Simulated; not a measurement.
# SiC/Be2C/NbB2: a contact from a semiconductor to a metal, part 4 of 5

Is SiC/Be2C/NbB2 a contact for electrons or for holes? The semiconductor is SiC zinc blende(111), undoped, with its far face capped by hydrogen, and the metal is NbB2 AlB2(0001), with Be2C fluorite(111) between them (whole trilayers). After relaxation the nearest pair at the metal is B–C at 1.86 Å, along the normal. The common net has a side of 3.097 Å, which strains the semiconductor by +0.0 %, the layer between by +1.1 % and the metal by -0.4 %, against typed lattice constants near PBE's. The first steps treat the bulk crystals alone.

PBE DFT, plane waves, PAW files (the session's first sound run).

So far. Step 4 (Relaxing the interfaces): The largest force component on a free atom ends at 0.019 eV/Å. At one or more of this run's solves the program warned of density in the dipole ramp over its bound, where dipole, forces and levels can be off. Step 5 (The contact's transmission, atomic planes in the …): The semiconductor's channels close between -1.00 and +0.40 eV. In the worse lead the potential repeats within 18 meV, which the program lets pass.

## (6) The contact's transmission, atomic planes in the barrier 9, gap between the electrodes 10.03 Å

Level of this step: PBE DFT, plane waves, PAW files; ballistic transmission by layer matching between semi-infinite leads.

System of this step: SiC/Be2C/NbB2. The cell holds 42 atoms: 10 C, 7 Si, 6 Be, 12 B, 6 Nb and 1 H. Its edges and angles: a = 3.097 Å, b = 3.097 Å, c = 59.352 Å, α = 90.0°, β = 90.0°, γ = 120.0°. Regions: left electrode, 14 atoms (7 C and 7 Si); barrier, 9 atoms (6 Be and 3 C); right electrode, 18 atoms (12 B and 6 Nb). Vacuum lies along c.

A thicker layer between them.

input.yaml

```yaml
crystal:
  lattice:
    - [3.097, 0.0, 0.0]
    - [-1.5485, 2.6820806755, 0.0]
    - [0.0, 0.0, 59.3517891091]
  atoms:
    - { symbol: C, position: [0.66666667, 0.33333333, 0.1364744032] }
    - { symbol: Si, position: [0.0, 0.0, 0.1471246186] }
    - { symbol: C, position: [0.0, 0.0, 0.1790792256] }
    - { symbol: Si, position: [0.33333333, 0.66666667, 0.1897294409] }
    - { symbol: C, position: [0.33333333, 0.66666667, 0.2216840479] }
    - { symbol: Si, position: [0.66666667, 0.33333333, 0.2323342633] }
    - { symbol: C, position: [0.66666667, 0.33333333, 0.2642888703] }
    - { symbol: Si, position: [0.0, 0.0, 0.2749390856] }
    - { symbol: C, position: [0.0, 0.0, 0.3068936926] }
    - { symbol: Si, position: [0.33333333, 0.66666667, 0.317543908] }
    - { symbol: C, position: [0.33333333, 0.66666667, 0.349498515] }
    - { symbol: Si, position: [0.66666667, 0.33333333, 0.3601487303] }
    - { symbol: C, position: [0.66666667, 0.33333333, 0.3922256453] }
    - { symbol: Si, position: [0.0, 0.0, 0.4025472661] }
    - { symbol: Be, position: [0.33333333, 0.66666667, 0.4417651896] }
    - { symbol: C, position: [0.66666667, 0.33333333, 0.4520563272] }
    - { symbol: Be, position: [0.0, 0.0, 0.4610040443] }
    - { symbol: Be, position: [0.66666667, 0.33333333, 0.4831938188] }
    - { symbol: C, position: [0.0, 0.0, 0.4944330569] }
    - { symbol: Be, position: [0.33333333, 0.66666667, 0.5037544289] }
    - { symbol: Be, position: [0.0, 0.0, 0.5253593042] }
    - { symbol: C, position: [0.33333333, 0.66666667, 0.5366320359] }
    - { symbol: Be, position: [0.66666667, 0.33333333, 0.5475563106] }
    - { symbol: B, position: [0.0, 0.0, 0.5751763489] }
    - { symbol: B, position: [0.33333333, 0.66666667, 0.5679229073] }
    - { symbol: Nb, position: [0.66666667, 0.33333333, 0.6010919471] }
    - { symbol: B, position: [0.0, 0.0, 0.6287017332] }
    - { symbol: B, position: [0.33333333, 0.66666667, 0.6287017332] }
    - { symbol: Nb, position: [0.66666667, 0.33333333, 0.6568525582] }
    - { symbol: B, position: [0.0, 0.0, 0.6850033831] }
    - { symbol: B, position: [0.33333333, 0.66666667, 0.6850033831] }
    - { symbol: Nb, position: [0.66666667, 0.33333333, 0.713154208] }
    - { symbol: B, position: [0.0, 0.0, 0.741305033] }
    - { symbol: B, position: [0.33333333, 0.66666667, 0.741305033] }
    - { symbol: Nb, position: [0.66666667, 0.33333333, 0.7694558579] }
    - { symbol: B, position: [0.0, 0.0, 0.7976066829] }
    - { symbol: B, position: [0.33333333, 0.66666667, 0.7976066829] }
    - { symbol: Nb, position: [0.66666667, 0.33333333, 0.8257575078] }
    - { symbol: B, position: [0.0, 0.0, 0.8539083328] }
    - { symbol: B, position: [0.33333333, 0.66666667, 0.8539083328] }
    - { symbol: Nb, position: [0.66666667, 0.33333333, 0.8820591577] }
    - { symbol: H, position: [0.66666667, 0.33333333, 0.1179408423] }
kpoints:
  mp_grid: { grid: [12, 12, 1] }
scf:
  occupations: { method: fermi_dirac, width: 0.1 }
  max_iter: 150
hamiltonian:
  xc: pbe
efield:
  axis: 3
  dipole_correction: true
output:
  transmission:
    kmesh: [18, 18]
    e_range: [-2.5, 2.5]
    de: 0.05
    leads: [[5, 7], [32, 35]]
  dos: { projected: true, e_range: [-6, 5], de: 0.05 }
  write_potential: true
  write_density: true
  volumetric_format: npy
```

The run is started by

```sh
$ dft run input.yaml --threads 4 --pin off --max-ram 16384MiB --backend cpu --events-out ev --progress --plain --runs-dir out
```

Numbers of over 12 decimals in the logs are rounded to 6 here.

Output:

```text
[...]
Crystal: 42 atoms, lattice volume = 493.000 Å³
Basis set: ecut = 420 eV, 9583 PW (Γ)
Bands: 140, of which v1, the nominal top of the filled ones, is band 98 counted from 1 (97 counted from 0)
Symmetry: 6 space group operations
[...]
k-points: 19 of 144 (time reversal used)
[...]
SCF iter   1: F=—  HF=-36730.073716 eV  |F-HF|=—  |Δ(HF+E_count)|=         —  Δρ=6.69e-3  dr2=3.61e1  ethr=1.77e-3  p=-0.157 e·Å  D=-5.76e-2 V/Å  ΔV_dip=3.42 eV  dr2_dipole=3.11e1  V_vac-E_F(+/−)=4.91/1.47 eV  ⟨swp⟩=10.7  Hψ=16788  notcnv=0  defer=167
[...]
SCF iter  15: F=-36729.755420 eV  HF=-36729.755420 eV  |F-HF|=1.41e-8  |Δ(HF+E_count)|=   1.78e-8  Δρ=8.76e-7  dr2=1.49e-8  ethr=5.13e-11  p=-0.063 e·Å  D=-2.30e-2 V/Å  ΔV_dip=1.36 eV  dr2_dipole=2.92e-9  V_vac-E_F(+/−)=4.57/3.23 eV  ⟨swp⟩=22.8  Hψ=13514  notcnv=0
[...]
SCF 1 converged in 15 iterations: F = -36729.755420 eV  dr2 = 1.49e-8
[...]
transmission: 194 of 1924 steps passed
transmission: 386 of 1924 steps passed
[...]
transmission: 1924 of 1924 steps passed
[...]
SCF converged after 15 iterations
Free energy (F): -36729.755420 eV
[...]
Internal energy: -36729.503347 eV  (E = F + TS)
E sigma→0 (E₀):  -36729.629384 eV
Entropy (-TS):   -0.252072 eV (-6.002 meV/atom)
Fermi energy:    9.588619 eV
Dipole field:    D = -0.023027 V/Å  (p = -0.062738 e·Å, saw-weighted, corrected)
Work function:   Φ+ = 4.5730 eV (in doubt: plateau slope 1.6e-1 eV/Å)   Φ− = 3.2300 eV
[...]
--- Band table (eV; the first three rows and the last of 19) ---
  k-point 0: bands = [... 94 lower, 8.9090, 9.0047, 9.0047, 9.1403, 9.1403, 9.2047, 9.3831, 9.6344, ... 38 higher]
  k-point 1: bands = [... 94 lower, 8.8771, 8.9072, 9.0557, 9.3310, 9.3957, 9.4285, 9.4842, 9.7540, ... 38 higher]
  k-point 2: bands = [... 94 lower, 9.0433, 9.0599, 9.2054, 9.3617, 9.5639, 9.7150, 9.7221, 9.8920, ... 38 higher]
  k-point 18: bands = [... 94 lower, 8.9235, 9.4660, 9.6808, 9.9689, 10.2090, 10.7838, 10.8024, 10.8070, ... 38 higher]
--- Transmission ---
  basis      : 73 plane waves across, 52 finite elements along
  points     : 37, standing for a mesh of 18 x 18
[...]
channels       : 0.000000e0 a spin
[...]
slowest decay  : 0.1610 /Å at (0.5000, 0.0000)
[...]
channels       : 1.330247e0 a spin
[...]
slowest decay  : 0.0386 /Å at (0.3333, 0.3333)
  junction   : crystal 0 to crystal 1, 16.95 to 42.07 Å
    transmission   : 0.000000e0 a spin
[...]
```

Run time: 2.7 min. Hardware: 4 threads of Arm Neoverse V2, shared host; peak memory 2.6 GiB.

This step gave:

| Item | Value |
| --- | --- |
| free energy | -36729.7554 eV |
| Fermi energy | 9.589 eV |
| potential step in the lower lead | 14.1 meV |
| potential step in the upper lead | 17.7 meV |

One spin. Table of transmission, zone mean by energy, zero at the Fermi level:

```tsv
energy (eV)	transmission, zone mean
-2.50	0.145
-2.35	0.106
-2.15	0.0621
-2.00	0.0630
-1.80	0.0181
-1.65	0.0154
-1.45	0.0236
-1.35	0.0246
-1.30	0.0127
-1.10	0.00427
-0.95	0
-0.80	0
-0.60	0
-0.45	0
-0.25	0
-0.10	0
0.00	0
0.10	0
0.25	0
0.45	1.3e-6
0.60	5.5e-5
0.80	1.9e-4
0.95	4.8e-4
1.10	9.2e-4
1.30	0.00198
1.45	0.00327
1.65	0.00676
1.80	0.00800
1.95	0.0265
2.00	0.0129
2.15	0.0356
2.35	0.0376
2.45	0.0415
2.50	0.0383
```

One spin. The open channels, zone mean by energy, zero at the Fermi level:

```tsv
energy (eV)	lower lead	upper lead
-2.400	1.41	0.528
-2.200	1.28	0.306
-2.000	0.972	0.231
-1.800	0.75	0.188
-1.600	0.583	0.25
-1.400	0.380	0.509
-1.200	0.213	0.602
-1.000	0.00926	0.756
-0.800	0	0.830
-0.600	0	1.07
-0.400	0	1.02
-0.200	0	1.27
0.000	0	1.33
0.200	0	1.58
0.400	0.00926	1.69
0.600	0.0278	1.79
0.800	0.0648	1.98
1.000	0.120	2.05
1.200	0.176	1.89
1.400	0.213	1.79
1.600	0.306	1.76
1.800	0.343	1.78
2.000	0.398	1.62
2.200	0.528	1.69
2.400	0.602	1.95
```

Projected DOS an atom over height of the atomic layer and energy from the Fermi level. Layers: H C Si C Si C Si C Si C Si C Si C Si Be C Be Be C Be Be C Be B2 Nb B2 Nb B2 Nb B2 Nb B2 Nb B2 Nb; projections on atoms miss part of the total, and the computed bands can run out at the top of the range; a column is the mean of 3 neighbouring layers, the last of those left over.

Values in states/eV, 22 rows by 12 columns, each cell a mean:
```
0.26 0.27 0.34 0.26 0.29 0.06 0.06 0.09 0.27 0.38 0.33 0.30
0.26 0.27 0.28 0.25 0.29 0.05 0.04 0.07 0.23 0.39 0.34 0.39
0.23 0.28 0.38 0.29 0.26 0.04 0.04 0.13 0.46 0.47 0.34 0.73
0.16 0.14 0.17 0.15 0.19 0.03 0.03 0.10 0.50 0.63 0.38 0.74
0.14 0.17 0.18 0.16 0.25 0.04 0.03 0.07 0.59 1.04 0.69 1.05
0.04 0.09 0.09 0.08 0.21 0.05 0.02 0.05 0.68 1.08 0.62 0.74
0.03 0.08 0.09 0.08 0.13 0.03 0.01 0.05 0.66 0.75 0.48 0.85
0.01 0.03 0.04 0.03 0.04 0.01 0.01 0.04 0.47 0.81 0.50 1.08
0.00 0.02 0.03 0.03 0.13 0.04 0.01 0.03 0.34 0.74 0.42 0.82
0.00 0.00 0.00 0.01 0.22 0.07 0.01 0.03 0.28 0.62 0.41 0.80
0.00 0.00 0.00 0.03 0.35 0.07 0.02 0.03 0.19 0.42 0.28 0.81
0.01 0.01 0.00 0.02 0.18 0.11 0.05 0.08 0.36 0.36 0.21 0.76
0.13 0.15 0.10 0.14 0.04 0.11 0.07 0.09 0.24 0.21 0.13 0.44
0.21 0.36 0.26 0.36 0.15 0.30 0.19 0.16 0.22 0.15 0.08 0.16
0.31 0.61 0.43 0.56 0.33 0.57 0.29 0.20 0.27 0.24 0.14 0.39
0.34 0.63 0.41 0.63 0.36 0.25 0.18 0.13 0.23 0.30 0.20 0.52
0.33 0.64 0.46 0.63 0.43 0.26 0.24 0.17 0.30 0.45 0.30 0.50
0.32 0.62 0.49 0.60 0.46 0.27 0.32 0.23 0.49 0.71 0.53 0.60
0.32 0.61 0.47 0.57 0.48 0.31 0.41 0.28 0.61 0.78 0.67 0.59
0.33 0.43 0.34 0.44 0.40 0.25 0.31 0.25 0.54 0.85 0.74 0.58
0.34 0.33 0.32 0.37 0.36 0.25 0.27 0.31 0.47 0.51 0.48 0.43
0.40 0.33 0.32 0.39 0.33 0.23 0.28 0.26 0.44 0.40 0.39 0.33
```
Columns: height of the atomic layer (Å) from 7.94 to 50.7 (not evenly spaced); rows upwards: energy from the Fermi level (eV) from -6 to 5.

The semiconductor's channels close between -1.00 and +0.40 eV. In the worse lead the potential repeats within 18 meV, which the program lets pass. At one or more of this run's solves the program warned of density in the dipole ramp over its bound, where dipole, forces and levels can be off.

## (7) T(E) from the semiconductor into the metal, atomic planes in the barrier 12, gap between the electrodes 12.53 Å

System of this step: SiC/Be2C/NbB2. The cell holds 45 atoms: 11 C, 7 Si, 8 Be, 12 B, 6 Nb and 1 H. Its edges and angles: a = 3.097 Å, b = 3.097 Å, c = 61.854 Å, α = 90.0°, β = 90.0°, γ = 120.0°. Regions: left electrode, 14 atoms (7 C and 7 Si); barrier, 12 atoms (8 Be and 4 C); right electrode, 18 atoms (12 B and 6 Nb). Vacuum lies along c.

A thicker layer between them.

input.yaml

```yaml
crystal:
  lattice:
    - [3.097, 0.0, 0.0]
    - [-1.5485, 2.6820806755, 0.0]
    - [0.0, 0.0, 61.8543861063]
  atoms:
    - { symbol: C, position: [0.66666667, 0.33333333, 0.1309527183] }
    - { symbol: Si, position: [0.0, 0.0, 0.1411720314] }
    - { symbol: C, position: [0.0, 0.0, 0.1718337712] }
    - { symbol: Si, position: [0.33333333, 0.66666667, 0.1820530843] }
    - { symbol: C, position: [0.33333333, 0.66666667, 0.2127148241] }
    - { symbol: Si, position: [0.66666667, 0.33333333, 0.2229341372] }
    - { symbol: C, position: [0.66666667, 0.33333333, 0.253595877] }
    - { symbol: Si, position: [0.0, 0.0, 0.2638151901] }
    - { symbol: C, position: [0.0, 0.0, 0.2944769299] }
    - { symbol: Si, position: [0.33333333, 0.66666667, 0.304696243] }
    - { symbol: C, position: [0.33333333, 0.66666667, 0.3353579828] }
    - { symbol: Si, position: [0.66666667, 0.33333333, 0.3455772959] }
    - { symbol: C, position: [0.66666667, 0.33333333, 0.3763563952] }
    - { symbol: Si, position: [0.0, 0.0, 0.3862604085] }
    - { symbol: Be, position: [0.33333333, 0.66666667, 0.4238915947] }
    - { symbol: C, position: [0.66666667, 0.33333333, 0.4337663581] }
    - { symbol: Be, position: [0.0, 0.0, 0.4423520552] }
    - { symbol: Be, position: [0.66666667, 0.33333333, 0.4636440427] }
    - { symbol: C, position: [0.0, 0.0, 0.4744285469] }
    - { symbol: Be, position: [0.33333333, 0.66666667, 0.4833727809] }
    - { symbol: Be, position: [0.0, 0.0, 0.504103534] }
    - { symbol: C, position: [0.33333333, 0.66666667, 0.5148880382] }
    - { symbol: Be, position: [0.66666667, 0.33333333, 0.5238322722] }
    - { symbol: Be, position: [0.33333333, 0.66666667, 0.5445630253] }
    - { symbol: C, position: [0.66666667, 0.33333333, 0.5553796681] }
    - { symbol: Be, position: [0.0, 0.0, 0.5658619521] }
    - { symbol: B, position: [0.33333333, 0.66666667, 0.5923644977] }
    - { symbol: B, position: [0.66666667, 0.33333333, 0.5854045266] }
    - { symbol: Nb, position: [0.0, 0.0, 0.617231564] }
    - { symbol: B, position: [0.33333333, 0.66666667, 0.6437242722] }
    - { symbol: B, position: [0.66666667, 0.33333333, 0.6437242722] }
    - { symbol: Nb, position: [0.0, 0.0, 0.6707361291] }
    - { symbol: B, position: [0.33333333, 0.66666667, 0.697747986] }
    - { symbol: B, position: [0.66666667, 0.33333333, 0.697747986] }
    - { symbol: Nb, position: [0.0, 0.0, 0.7247598429] }
    - { symbol: B, position: [0.33333333, 0.66666667, 0.7517716998] }
    - { symbol: B, position: [0.66666667, 0.33333333, 0.7517716998] }
    - { symbol: Nb, position: [0.0, 0.0, 0.7787835566] }
    - { symbol: B, position: [0.33333333, 0.66666667, 0.8057954135] }
    - { symbol: B, position: [0.66666667, 0.33333333, 0.8057954135] }
    - { symbol: Nb, position: [0.0, 0.0, 0.8328072704] }
    - { symbol: B, position: [0.33333333, 0.66666667, 0.8598191273] }
    - { symbol: B, position: [0.66666667, 0.33333333, 0.8598191273] }
    - { symbol: Nb, position: [0.0, 0.0, 0.8868309842] }
    - { symbol: H, position: [0.66666667, 0.33333333, 0.1131690158] }
kpoints:
  mp_grid: { grid: [12, 12, 1] }
scf:
  occupations: { method: fermi_dirac, width: 0.1 }
  max_iter: 150
hamiltonian:
  xc: pbe
efield:
  axis: 3
  dipole_correction: true
output:
  transmission:
    kmesh: [18, 18]
    e_range: [-2.5, 2.5]
    de: 0.05
    leads: [[5, 7], [35, 38]]
  dos: { projected: true, e_range: [-6, 5], de: 0.05 }
  write_potential: true
  write_density: true
  volumetric_format: npy
```

Output:

```text
[...]
Crystal: 45 atoms, lattice volume = 513.788 Å³
Basis set: ecut = 420 eV, 9999 PW (Γ)
Bands: 147, of which v1, the nominal top of the filled ones, is band 102 counted from 1 (101 counted from 0)
Symmetry: 6 space group operations
[...]
k-points: 19 of 144 (time reversal used)
[...]
channels       : 1.330247e0 a spin
[...]
slowest decay  : 0.0457 /Å at (0.3333, 0.3333)
  junction   : crystal 0 to crystal 1, 16.95 to 45.09 Å
    transmission   : 0.000000e0 a spin
[...]
[key lines of the parts left out:]
SCF converged after 14 iterations
Free energy (F): -37166.894720 eV
Fermi energy:    9.592588 eV
Dipole field:    D = -0.021818 V/Å  (p = -0.061950 e·Å, saw-weighted, corrected)
Work function:   Φ+ = 4.5597 eV (in doubt: plateau slope 2.3e-1 eV/Å)   Φ− = 3.2449 eV
```

Elapsed: 2.7 min, on 4 threads; peak memory 2.8 GiB; 11 min of CPU time.

The semiconductor's channels close between -1.00 and +0.45 eV. In the worse lead the potential repeats within 36 meV, which the program flags as too much for a lead, so the metal lead, which has this step, is on the short side. At one or more of this run's solves the program warned of density in the dipole ramp over its bound, where dipole, forces and levels can be off.

## (8) Comparing the runs

Times are for 4 threads of Arm Neoverse V2, shared host. Results by setting:

```tsv
no.	gap between the electrodes (Å)	potential step in the lower lead (meV)	time	memory (GiB)
1	7.53	12.8	2.6 min	2.4
2	10.03	14.1	2.7 min	2.6
3	12.53	14.7	2.7 min	2.8
```

The runs together. The transmission, zone mean by energy, zero at the Fermi level:

```tsv
energy (eV)	7.53	10.03	12.53
-2.50	0.182	0.145	0.119
-2.35	0.130	0.106	0.0956
-2.25	0.0637	0.0874	0.0581
-2.10	0.0646	0.0606	0.0843
-1.95	0.0217	0.0526	0.0632
-1.80	0.0124	0.0181	0.0351
-1.70	0.0225	0.0219	0.0304
-1.55	0.0144	0.0237	0.0135
-1.40	0.0102	0.0226	0.0637
-1.30	0.00464	0.0127	0.0332
-1.15	0.00874	0.00371	0.0156
-1.00	8.2e-5	8.0e-5	2.5e-4
-0.90	0	0	0
-0.75	0	0	0
-0.60	0	0	0
-0.45	0	0	0
-0.35	0	0	0
-0.20	0	0	0
-0.05	0	0	0
0.00	0	0	0
0.05	0	0	0
0.20	0	0	0
0.35	0	0	0
0.45	6.5e-6	1.3e-6	0
0.60	1.5e-4	5.5e-5	2.1e-5
0.75	3.0e-4	1.5e-4	6.3e-5
0.90	6.0e-4	3.7e-4	1.6e-4
1.00	8.6e-4	6.0e-4	2.9e-4
1.15	0.00139	0.00117	6.6e-4
1.30	0.00184	0.00198	0.00139
1.40	0.00226	0.00280	0.00229
1.55	0.00301	0.00463	0.00515
1.70	0.00275	0.00759	0.0125
1.80	0.00301	0.00800	0.0195
1.95	0.00617	0.0265	0.0409
2.10	0.0399	0.0311	0.0492
2.25	0.0630	0.0304	0.0415
2.35	0.0884	0.0376	0.0511
2.50	0.160	0.0383	0.0784
```

[end of part 4 of 5]

[Logs are printed without paths, hosts, clocks, repeated set-up lines and the standing remarks that a program may print on its own settings, such as how far it seeks lower states.]

[Hosts, paths, dates, database ids (printed as entryN), source tags and the programs' standing remarks are cut or masked in the printed files.]
